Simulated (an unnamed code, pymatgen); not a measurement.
# What cell gives these lines?

A single-phase powder gives the lines below with Mo Kα (mean) X-rays, λ = 0.71073 Å. It contains Pb, As and Ga. Its calculated density is 6.25 g/cm³.

The pattern is calculated, not measured: kinematic powder X-ray diffraction, neutral independent atoms without anomalous dispersion, Lorentz-polarisation factor of an unpolarised beam without monochromator (pymatgen; isotropic B of 0.27 Å² (Pb), 0.3 Å² (As) and 0.39 Å² (Ga)). In this Laue class inequivalent planes fall at the same angle; a line is named by one strong member, which may differ between radiations. Listed are lines of intensity 1 or more between 0° and 25°.

```tsv
2θ (°)	I
5.392	18.5
10.796	33.7
11.456	15.2
11.874	100.0
13.418	12.2
14.470	17.9
16.224	2.1
16.966	16.6
18.359	50.0
19.660	48.7
20.400	5.5
21.346	21.4
21.690	2.6
22.481	30.2
22.812	2.8
23.029	17.4
23.878	2.8
24.497	4.4
```

Find the lattice, the cell and the symmetry.

The lines index on hexagonal axes, where 1/d² = 4(h² + hk + k²)/(3a²) + l²/c². Least squares over the listed lines gives 4/(3a²) = 0.076934 and 1/c² = 0.001947 Å⁻².

```
2θ (°)  1/d² obs     hkl  1/d² calc
 5.392   0.01752     003    0.01752
10.796   0.07008     006    0.07008
11.456   0.07888     101    0.07888
11.874   0.08472     012    0.08472
13.418   0.10808     104    0.10808
14.470   0.12560     015    0.12560
16.224   0.15767     009    0.15768
16.966   0.17232     107    0.17232
18.359   0.20152     018    0.20152
19.660   0.23081     110    0.23080
20.400   0.24832     113    0.24832
21.346   0.27161  1 0 10    0.27160
21.690   0.28033  0 0 12    0.28032
22.481   0.30088     116    0.30088
22.812   0.30969     021    0.30968
23.029   0.31553     202    0.31552
23.878   0.33888     024    0.33888
24.497   0.35641     205    0.35640
```

Cell: a = 4.1630 Å, c = 22.6648 Å; volume 340.2 Å³.

All indices obey -h+k+l=3n, so the lattice is rhombohedrally centred (R). The space group sets no further condition on zones or rows. Absences alone leave R3, R-3, R32, R3m and R-3m; intensities must choose among them.

The cell's mass is ρV/1.6605 = 1280 u, which 3 × GaAs2Pb (426.77 u each) matches.

The pattern was computed from this structure, GaAs₂Pb, R3m (no. 160):

```csv
site,atom,x,y,z
3a,Pb,2/3,1/3,0.3315
3a,As,1/3,2/3,0.0570
3a,As,2/3,1/3,0.1978
3a,Ga,1/3,2/3,0.1657
```

A made-up structure: cell and coordinates come from a r2SCAN relaxation of a made-up starting structure.

Measured cost of the runs behind these results (GaAs2Pb), all on 4 threads of Arm Neoverse V1, shared host:

| program | run | level | atoms | k-mesh | cutoff | wall time |
| --- | --- | --- | --- | --- | --- | --- |
| pymatgen | X-ray powder pattern | – | – | – | – | 1.5 s |
| unnamed code | cell relaxation | r2SCAN | 4 | 7×7×7 | 500 eV | 82 s |

[Logs are printed without paths, hosts, clocks, repeated set-up lines and the standing remarks that a program may print on its own settings, such as how far it seeks lower states.]

[A formula made up here can match a known compound.]
